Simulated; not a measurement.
**CsH (rocksalt (001) film, 3 layers): band gap by G0W0 on LDA**

How far does one-shot GW move the LDA gap of CsH (rocksalt (001) film, 3 layers)?

Calculated with an electronic-structure code; LDA, then G0W0 on it, plane waves, PAW.

**1. The structure**

The cell holds 6 atoms: 3 Cs and 3 H. Cell: a = 4.509 Å, b = 4.509 Å, c = 40.000 Å, α = 90.0°, β = 90.0°, γ = 90.0°. It derives from CsH. Vacuum lies along c.

The start is a generated structure, not a measured one. Spin-orbit coupling is left out unless a step names it. The default PAW set here is soft_2. Its files were made with PBE. The Coulomb interaction is cut off across the vacuum.

**2. Relaxation**

The structure is relaxed first.

This step: DFT, LDA, plane waves, PAW.

Input file input.yaml:

```yaml
crystal:
  lattice:
    - [4.5085128368, 0.0, 0.0]
    - [0.0, 4.5085128368, 0.0]
    - [0.0, 0.0, 40.0]
  atoms:
    - { symbol: Cs, position: [0.0, 0.0, 0.4203] }
    - { symbol: H, position: [0.5, 0.5, 0.4203] }
    - { symbol: Cs, position: [0.5, 0.5, 0.5] }
    - { symbol: H, position: [0.0, 0.0, 0.5] }
    - { symbol: Cs, position: [0.0, 0.0, 0.5797] }
    - { symbol: H, position: [0.5, 0.5, 0.5797] }
  periodic: [true, true, false]
kpoints:
  mp_grid: { grid: [6, 6, 1] }
hamiltonian:
  xc: lda
scf:
  occupations: { method: fermi_dirac, width: 0.02 }
relax:
  f_tol: 0.02
  max_steps: 100
```

On the command line:

```sh
> dft run input.yaml --threads 4 --pin off --max-ram 17510MiB --backend cpu --events-out ev --progress --plain --runs-dir out
```

Numbers of over 12 decimals in the logs are rounded to 6 here.

What it wrote:

```text
Engine: dft, aarch64-unknown-linux-gnu
Pseudopotentials: kind: paw
Pseudopotential: Cs, paw, valence charge 9, recommended cutoff 420 eV (normal), Cs.paw
Pseudopotential: H, paw, valence charge 1, recommended cutoff 420 eV (normal), H.paw
Functional definition: SPW92
  exchange = slater_x
  correlation = pw_c
Crystal: 6 atoms, lattice volume = 813.068 Å³
Basis set: ecut = 420 eV, 15957 PW (Γ)
Bands: 21, of which v1, the nominal top of the filled ones, is band 15 counted from 1 (14 counted from 0)
Symmetry: 16 space group operations
Space group: P4/mmm (ITA 123), of the structure as read, at distance tolerance 9.3e-5 Å
k-points: 10 of 36
Non-local potential: Cs, projectors of the file, l = 0: 3, l = 1: 2, l = 2: 2, l = 3: 2
Non-local potential: H, projectors of the file, l = 0: 2, l = 1: 1
PAW form: soft (Blöchl's): semilocal exchange-correlation on the pseudo side does not see the compensation charge
PAW frozen core: Cs, regenerated for the run's functional, and the local potential with it (the file was generated under x = pbe(κ = 0.804, μ = 0.219515), c = pbe(β = 0.066725))
PAW one-centre angular grid: Cs, 194 points (default); XC on 64 Gauss nodes
PAW one-centre angular grid: H, 110 points (default); XC on 64 Gauss nodes
Initial density: superposition of atomic densities (neutral atoms: chi_scale 0, normalization atom), corrected by the library's trained network
Initial wavefunctions: pseudopotential atomic-orbital guess
Functional: x = slater, c = lda
SCF iter   1: F=—  HF=-16562.314482 eV  |F-HF|=—  |Δ(HF+E_count)|=         —  Δρ=3.85e-3  dr2=1.36e-1  ethr=1.77e-3  ⟨swp⟩=17.0  Hψ=2023  notcnv=0
preconditioner: auto → Resta (q_TF=auto, 1.574 Å⁻¹)  ε∞=1.4  [insulator: Δε(μ)=1.956 eV  Ē_g=9.861 eV  σ=0.020 eV  W_gap=1.00  n_scr=56 (ndim 8)  ℏωp=6.4 eV  f_vac=0.728  D(μ)=0.00/eV (n_scr^D=0)  ε∞_Penn≈1.4  vacuum switching on, ρ_ref=7.1e-3 e/Å³]
SCF iter   2: F=—  HF=-16562.269305 eV  |F-HF|=—  |Δ(HF+E_count)|=   4.52e-2  Δρ=8.45e-4  dr2=5.24e-3  ethr=4.54e-4  ⟨swp⟩=2.0  Hψ=359  notcnv=0  defer=13
SCF iter   3: F=—  HF=-16562.269098 eV  |F-HF|=—  |Δ(HF+E_count)|=   2.08e-4  Δρ=2.18e-4  dr2=3.99e-4  ethr=1.75e-5  ⟨swp⟩=2.8  Hψ=409  notcnv=0  defer=16
SCF iter   4: F=—  HF=-16562.269380 eV  |F-HF|=—  |Δ(HF+E_count)|=   2.82e-4  Δρ=9.38e-5  dr2=1.08e-4  ethr=1.33e-6  ⟨swp⟩=3.7  Hψ=480  notcnv=0  defer=16
iter 5 did not close the SCF: its close was put off for the readings that it lacked (scf_convergence_deferred on its scf_iter line)
SCF iter   5: F=-16562.269325 eV  HF=-16562.269331 eV  |F-HF|=5.69e-6  |Δ(HF+E_count)|=   4.88e-5  Δρ=2.45e-5  dr2=6.90e-6  ethr=3.61e-7  ⟨swp⟩=2.6  Hψ=386  notcnv=0  defer=16
SCF iter   6: F=-16562.269328 eV  HF=-16562.269328 eV  |F-HF|=3.74e-7  |Δ(HF+E_count)|=   2.96e-6  Δρ=5.84e-6  dr2=5.15e-7  ethr=2.30e-8  ⟨swp⟩=3.2  Hψ=868  notcnv=0
SCF 1 converged in 6 iterations: F = -16562.269328 eV  dr2 = 5.15e-7
  greatest PAW one-centre occupation: 0.929 electrons in one spin orbital (limit 2), on the Cs atom at site 2 (counted from 0), in its partial waves of l = 0
relax step   1: F+E_penalty+E_count = -16562.26932753 eV  Δ(F+E_penalty+E_count) = +0.000e0 eV  max|allowed force component| = 1.189e-1 eV/Å  Δτ_max = 0.0000 Å  (6 SCF iters, dr2 threshold 1.00e-5 eV, accepted)
[...]
relax step   2: F+E_penalty+E_count = -16562.30872956 eV  Δ(F+E_penalty+E_count) = -3.940e-2 eV  max|allowed force component| = 3.631e-2 eV/Å  Δτ_max = 0.1822 Å  (6 SCF iters, dr2 threshold 8.83e-7 eV, accepted)
[...]
relax step   3: F+E_penalty+E_count = -16562.30913404 eV  Δ(F+E_penalty+E_count) = -4.045e-4 eV  max|allowed force component| = 4.047e-2 eV/Å  Δτ_max = 0.0655 Å  (6 SCF iters, accepted)
[...]
relax step   4: F+E_penalty+E_count = -16562.31020870 eV  Δ(F+E_penalty+E_count) = -1.075e-3 eV  max|allowed force component| = 3.200e-3 eV/Å  Δτ_max = 0.0288 Å  (5 SCF iters, accepted)
SCF converged after 5 iterations
Free energy (F): -16562.310209 eV
Harris-Foulkes:  -16562.310209 eV  (|F-HF|=2.75e-8)
Internal energy: -16562.310209 eV  (E = F + TS)
E sigma→0 (E₀):  -16562.310209 eV
Fermi energy:    -2.248117 eV
--- Per-component energies (eV) ---
  E_band       = -385.108361
  E_kinetic    = 464.180796
  E_local      = -29229.887408  (includes V_loc(G=0)·N_el)
  E_nonlocal   = 101.306575
  E_hartree    = 14381.497571
  E_xc         = -543.605692
  E_vxc        = -412.705527  (∫ρ·V_xc dr)
  E_paw        = -14709.827090  (= ΣΔE_a)
  E_vpaw       = -70.979651  (= ΣTr[D̂ρ^β])
  E_aug_tail   = -0.003031  (compensation charges beyond the density's cutoff)
  E_ewald      = 12973.216401
  E_core_change = 0.811669  (= ΣΔE_core)
  E_smearing   = -0.000000  (= −TS)
  E_closure    = 0.000000  (closes the sum)
  Σ components = -16562.310209   (vs F -16562.310209, Δ=0.00e0)
--- Forces (eV/Å), atoms counted from 1 ---
  atom   1  Cs     0.00000000     0.00000000     0.00217737
  atom   2  H      0.00000000     0.00000000    -0.00320035
  atom   3  Cs     0.00000000     0.00000000     0.00000000
  atom   4  H      0.00000000    -0.00000000     0.00000000
  atom   5  Cs     0.00000000     0.00000000    -0.00217737
  atom   6  H      0.00000000     0.00000000     0.00320035
  max |Σ_I F_I| component: 4.34e-19 eV/Å
--- Relaxed structure (4 steps of the walk, 4 accepted, 0 SCFs on fresh bases) ---
  F+E_penalty+E_count = -16562.31020870 eV   max|allowed force component| = 3.200e-3 eV/Å
  cell:  # Å, volume = 813.0675 Å³
    - [4.5085128368, 0.0, 0.0]
    - [0.0, 4.5085128368, 0.0]
    - [0.0, 0.0, 40.0]
  atoms:
    - { symbol: Cs, position: [0, 0, 0.424561] }
    - { symbol: H, position: [0.5, 0.5, 0.425491] }
    - { symbol: Cs, position: [0.5, 0.5, 0.500000] }
    - { symbol: H, position: [0, 0, 0.500000] }
    - { symbol: Cs, position: [0, 0, 0.575439] }
    - { symbol: H, position: [0.5, 0.5, 0.574509] }
```

Wall time 9.2 s (4 threads of Arm Neoverse V2, shared host); peak memory 0.97 GiB; 35 s of CPU time.

The steps of the relaxation:

| step | energy less that of the first step (eV) | largest force component (eV/Å) |
| --- | --- | --- |
| 1 | 0.0000 | 0.1189 |
| 2 | -0.0394 | 0.0363 |
| 3 | -0.0398 | 0.0405 |
| 4 | -0.0409 | 0.0032 |

Forces are held to the 16 operations that the run works with; a distortion that breaks them can't arise in this run.

The atoms that moved most (Å):

| atom | dx | dy | dz | length |
| --- | --- | --- | --- | --- |
| H6 | 0.000 | 0.000 | -0.208 | 0.208 |
| H2 | 0.000 | 0.000 | 0.208 | 0.208 |
| Cs5 | 0.000 | 0.000 | -0.170 | 0.170 |
| Cs1 | 0.000 | 0.000 | 0.170 | 0.170 |

Final coordinates:

```xyz
6
Lattice="4.5085 0.0000 0.0000 0.0000 4.5085 0.0000 0.0000 0.0000 40.0000" Properties=species:S:1:pos:R:3
Cs    0.0000    0.0000   16.9824
H     2.2543    2.2543   17.0196
Cs    2.2543    2.2543   20.0000
H     0.0000    0.0000   20.0000
Cs    0.0000    0.0000   23.0176
H     2.2543    2.2543   22.9804
```

**3. Bands along the symmetry lines**

Levels along a band path and on the mesh show where this functional puts the band edges.

The cell differs from the one that the last finished run ended in (c 40.000 → 35.300 Å).

Input file input.yaml:

```yaml
crystal:
  lattice:
    - [4.5085128368, 0.0, 0.0]
    - [0.0, 4.5085128368, 0.0]
    - [0.0, 0.0, 35.3]
  atoms:
    - { symbol: Cs, position: [0.0, 0.0, 0.4145162091] }
    - { symbol: H, position: [0.5, 0.5, 0.4155705441] }
    - { symbol: Cs, position: [0.5, 0.5, 0.5] }
    - { symbol: H, position: [0.0, 0.0, 0.5] }
    - { symbol: Cs, position: [0.0, 0.0, 0.5854837909] }
    - { symbol: H, position: [0.5, 0.5, 0.5844294559] }
  periodic: [true, true, false]
kpoints:
  mp_grid: { grid: [4, 4, 1] }
  band_path:
    path: [[0, 0, 0], [0.5, 0, 0], [0.5, 0.5, 0], [0, 0.5, 0], [0, 0, 0]]
    npoints: 10
hamiltonian:
  xc: lda
scf:
  occupations: { method: fermi_dirac, width: 0.02 }
  n_extra_bands: 6
output:
  eigenvalues: true
  forces: true
  stress: true
  write_density: true
  write_potential: true
  elf: true
  volumetric_format: npy
```

What it wrote:

```text
[...]
Crystal: 6 atoms, lattice volume = 717.532 Å³
Basis set: ecut = 420 eV, 14101 PW (Γ)
Bands: 21, of which v1, the nominal top of the filled ones, is band 15 counted from 1 (14 counted from 0)
Symmetry: 16 space group operations
[...]
k-points: 6 of 16
[...]
SCF iter   1: F=—  HF=-16562.345522 eV  |F-HF|=—  |Δ(HF+E_count)|=         —  Δρ=3.89e-3  dr2=1.16e-1  ethr=1.77e-3  ⟨swp⟩=17.2  Hψ=1207  notcnv=0
[...]
SCF iter   8: F=-16562.308100 eV  HF=-16562.308100 eV  |F-HF|=1.42e-8  |Δ(HF+E_count)|=   1.51e-7  Δρ=1.20e-6  dr2=1.59e-8  ethr=3.33e-10  ⟨swp⟩=20.7  Hψ=1158  notcnv=0
SCF 1 converged in 8 iterations: F = -16562.308100 eV  dr2 = 1.59e-8
[...]
NSCF: frozen V_eff on 41 k-points
WARN: The output density's exchange-correlation potential varies sharply where the density is thin. Do not read a vacuum level from v_tot or v_xc, or from such a field of the output density. On a cell that repeats whose density bears no net charge and no dipole along the vacuum's axis use v_es (v_loc + v_h of the components); under efield.dipole_correction with no amplitude use v_es + v_field, which holds any externa [...]
SCF converged after 8 iterations
Free energy (F): -16562.308100 eV
[...]
Internal energy: -16562.308100 eV  (E = F + TS)
E sigma→0 (E₀):  -16562.308100 eV
Fermi energy:    -2.246237 eV
[...]
--- Forces (eV/Å), atoms counted from 1 ---
  atom   1  Cs     0.00000000     0.00000000     0.00153643
  atom   2  H      0.00000000     0.00000000    -0.00264680
  atom   3  Cs     0.00000000     0.00000000     0.00000000
  atom   4  H     -0.00000000    -0.00000000     0.00000000
  atom   5  Cs     0.00000000     0.00000000    -0.00153643
  atom   6  H      0.00000000     0.00000000     0.00264680
  max |Σ_I F_I| component: 1.42e-29 eV/Å
--- 2D stress c σ (N/m, compression-positive) ---
       -1.502513       0.000000       0.000000
        0.000000      -1.502513       0.000000
        0.000000       0.000000       0.000000
  P = ½ c Tr σ = -1.5025 N/m
--- Band table (eV; the first three rows and the last of 6) ---
  k-point 0: bands = [... 11 lower, -11.3336, -5.0409, -4.5489, -4.4119, -0.7434 (-0.7446°), -0.7314 (-0.7327°), -0.4659 (-0.4659°), 0.2638, ... 2 higher]
  k-point 1: bands = [... 11 lower, -11.3433, -4.4798, -4.1266, -3.9217, -0.6809 (-0.6810°), -0.5913 (-0.5915°), -0.1022 (-0.1034°), 0.0090 (0.0072°), ... 2 higher]
  k-point 2: bands = [... 11 lower, -11.3666, -3.7870, -3.6724, -3.3065, -1.1737, -1.1703, -0.4975, 0.0461 (0.0461°), ... 2 higher]
  k-point 5: bands = [... 11 lower, -11.5385, -4.5220, -4.4184, -4.0530, -0.2499, -0.2499, 0.5861, 0.5861, ... 2 higher]
  ° read free of the cell's end (the report's vacuum.weakly_bound_levels)
```

Elapsed: 7.2 s, on 4 threads; peak memory 0.9 GiB.

The column dr2 measures how far the density is from self-consistency, as an energy; F and HF (Harris–Foulkes) agree once it is small.

This step gave:

```yaml
filled_bands: 15
gap: 2.133 eV
valence_top_at: X
conduction_bottom_at: X
least_direct_gap: 2.133 eV
cell_height: 35.3 Å
thickness_between_outer_atoms: 6.035 Å
ionisation_potential_top_face: 3.306 eV
electron_affinity_top_face: 1.174 eV
```

Over mesh and path the gap is 2.133 eV, direct, at k = (0.500, 0.000, 0.000). The program's warnings for this run: xc potential rough in thin density.

The electronic bands at the labelled points (eV, zero at the top of the highest nominally filled band):

| point | band 12 | band 13 | band 14 | band 15 | band 16 | band 17 | band 18 | band 19 |
| --- | --- | --- | --- | --- | --- | --- | --- | --- |
| Γ | -8.03 | -1.73 | -1.24 | -1.11 | 2.56 | 2.58 | 2.84 | 3.57 |
| halfway | -8.04 | -1.17 | -0.82 | -0.62 | 2.63 | 2.72 | 3.20 | 3.32 |
| X | -8.06 | -0.48 | -0.37 | 0.00 | 2.13 | 2.14 | 2.81 | 3.35 |
| halfway | -8.15 | -0.87 | -0.76 | -0.40 | 2.84 | 2.91 | 3.29 | 3.84 |
| S | -8.23 | -1.22 | -1.11 | -0.75 | 3.06 | 3.06 | 3.89 | 3.89 |
| halfway | -8.15 | -0.87 | -0.76 | -0.40 | 2.84 | 2.91 | 3.29 | 3.84 |
| Y | -8.06 | -0.48 | -0.37 | 0.00 | 2.13 | 2.14 | 2.81 | 3.35 |
| halfway | -8.04 | -1.17 | -0.82 | -0.62 | 2.63 | 2.72 | 3.20 | 3.32 |
| Γ | -8.03 | -1.73 | -1.24 | -1.11 | 2.56 | 2.58 | 2.84 | 3.57 |

The electronic bands as a text plot (rows in eV, shown from -8.0 to 3.8 only):

```
    3.6 |++++++++++++++++++++   ++++  ++++   ++++++++++++++++++++
    3.1 | ++++++++++++  ++++++++++++++++++++++++++  ++++++++++++
    2.6 |+++++++++++  ++   ++++            +++++  ++  +++++++++++
    2.1 |           +++++++                     ++++++
    1.6 |
    1.1 |
    0.6 |
    0.1 |            ******                     *****
   -0.4 |        ***************          ***************
   -0.9 | ***********      *********************     ***********
   -1.3 |********                ********                ********
   -1.8 |****                                                 ***
   -2.3 |
   -2.8 |
   -3.3 |
   -3.8 |
   -4.3 |
   -4.8 |
   -5.3 |
   -5.8 |
   -6.3 |
   -6.8 |
   -7.3 |
   -7.8 |
         Γ             X             S             Y            Γ
```

ELF in the ca plane at fractional y = 0.000, with atoms of Cs and H within 0.2 Å of it. It is the smooth field of the valence electrons, not physical close to the nuclei.

Values in units of 1e-1, 7 rows by 16 columns, each cell a mean:
```
 0.0  0.0  0.0  0.0  0.0  0.3  5.0  7.6  5.8  4.7  8.0  9.9  3.4  7.6  5.5  7.5
 0.0  0.0  0.0  0.0  0.0  0.1  2.1  7.3  8.1  2.5  5.2  7.4  1.5  6.7  8.1  4.4
 0.0  0.0  0.0  0.0  0.0  0.0  0.2  1.5  2.0  0.3  0.5  0.7  0.2  1.3  2.1  0.5
 0.0  0.0  0.0  0.0  0.0  0.0  0.0  0.1  0.2  0.1  0.1  0.1  0.1  0.1  0.2  0.1
 0.0  0.0  0.0  0.0  0.0  0.0  0.4  3.2  4.0  0.7  1.3  2.0  0.4  2.7  4.1  1.3
 0.0  0.0  0.0  0.0  0.0  0.1  3.2  8.2  8.5  3.4  6.7  9.1  2.2  7.7  8.5  5.8
 0.0  0.0  0.0  0.0  0.0  0.3  5.4  6.8  4.2  5.0  8.1 10.0  3.7  7.0  3.8  7.8
```
Columns run along c (16.0 Å, from fractional 0.19 to 0.64 of the cell), rows up along a (4.5 Å). Atoms in or near the plane, at fractional coordinates: Cs at (0.41, 0.00), H at (0.50, 0.00), Cs at (0.59, 0.00).

Electrostatic potential energy in the ca plane at fractional y = 0.000, with atoms of Cs and H within 0.2 Å of it. With pseudopotentials it is smooth inside the atoms' cores, unlike the true potential.

Ten even steps from '0' (-29 eV) to '9' (1 eV), each cell a mean:
```
99999999999999999874001004899834999720110168
99999999999999999986200026899999999851000478
99999999999999999988643468999999999875335789
99999999999999999998887889999999999988778899
99999999999999999999999999999999999999999999
99999999999999999999999999999999999999999999
99999999999999999999999999999999999999999999
99999999999999999999888889999999999998888999
99999999999999999998765678999999999987667889
99999999999999999987410147899999999863102588
99999999999999999885000015899978999730000268
99999999999999999873001004899601999720110158
```
Columns run along c (16.0 Å, from fractional 0.19 to 0.64 of the cell; values clipped at the 3rd and 97th percentile), rows up along a (4.5 Å). Atoms in or near the plane, at fractional coordinates: Cs at (0.41, 0.00), H at (0.50, 0.00), Cs at (0.59, 0.00).

[end of part 1 of 2]

[Paths, hosts, dates, memory and timing lines, banners, echoed tables and standing remarks are left out of the program output.]

[Logs are printed without paths, hosts, clocks, repeated set-up lines and the standing remarks that a program may print on its own settings, such as how far it seeks lower states.]

[Runs of the session that timed out or met a known fault of the program may be left out.]

[Cells called generated may have been cut or substituted from an entry of the Crystallography Open Database or the Materials Project.]

[Hosts, paths, dates, database ids (printed as entryN), source tags and the programs' standing remarks are cut or masked in the printed files.]
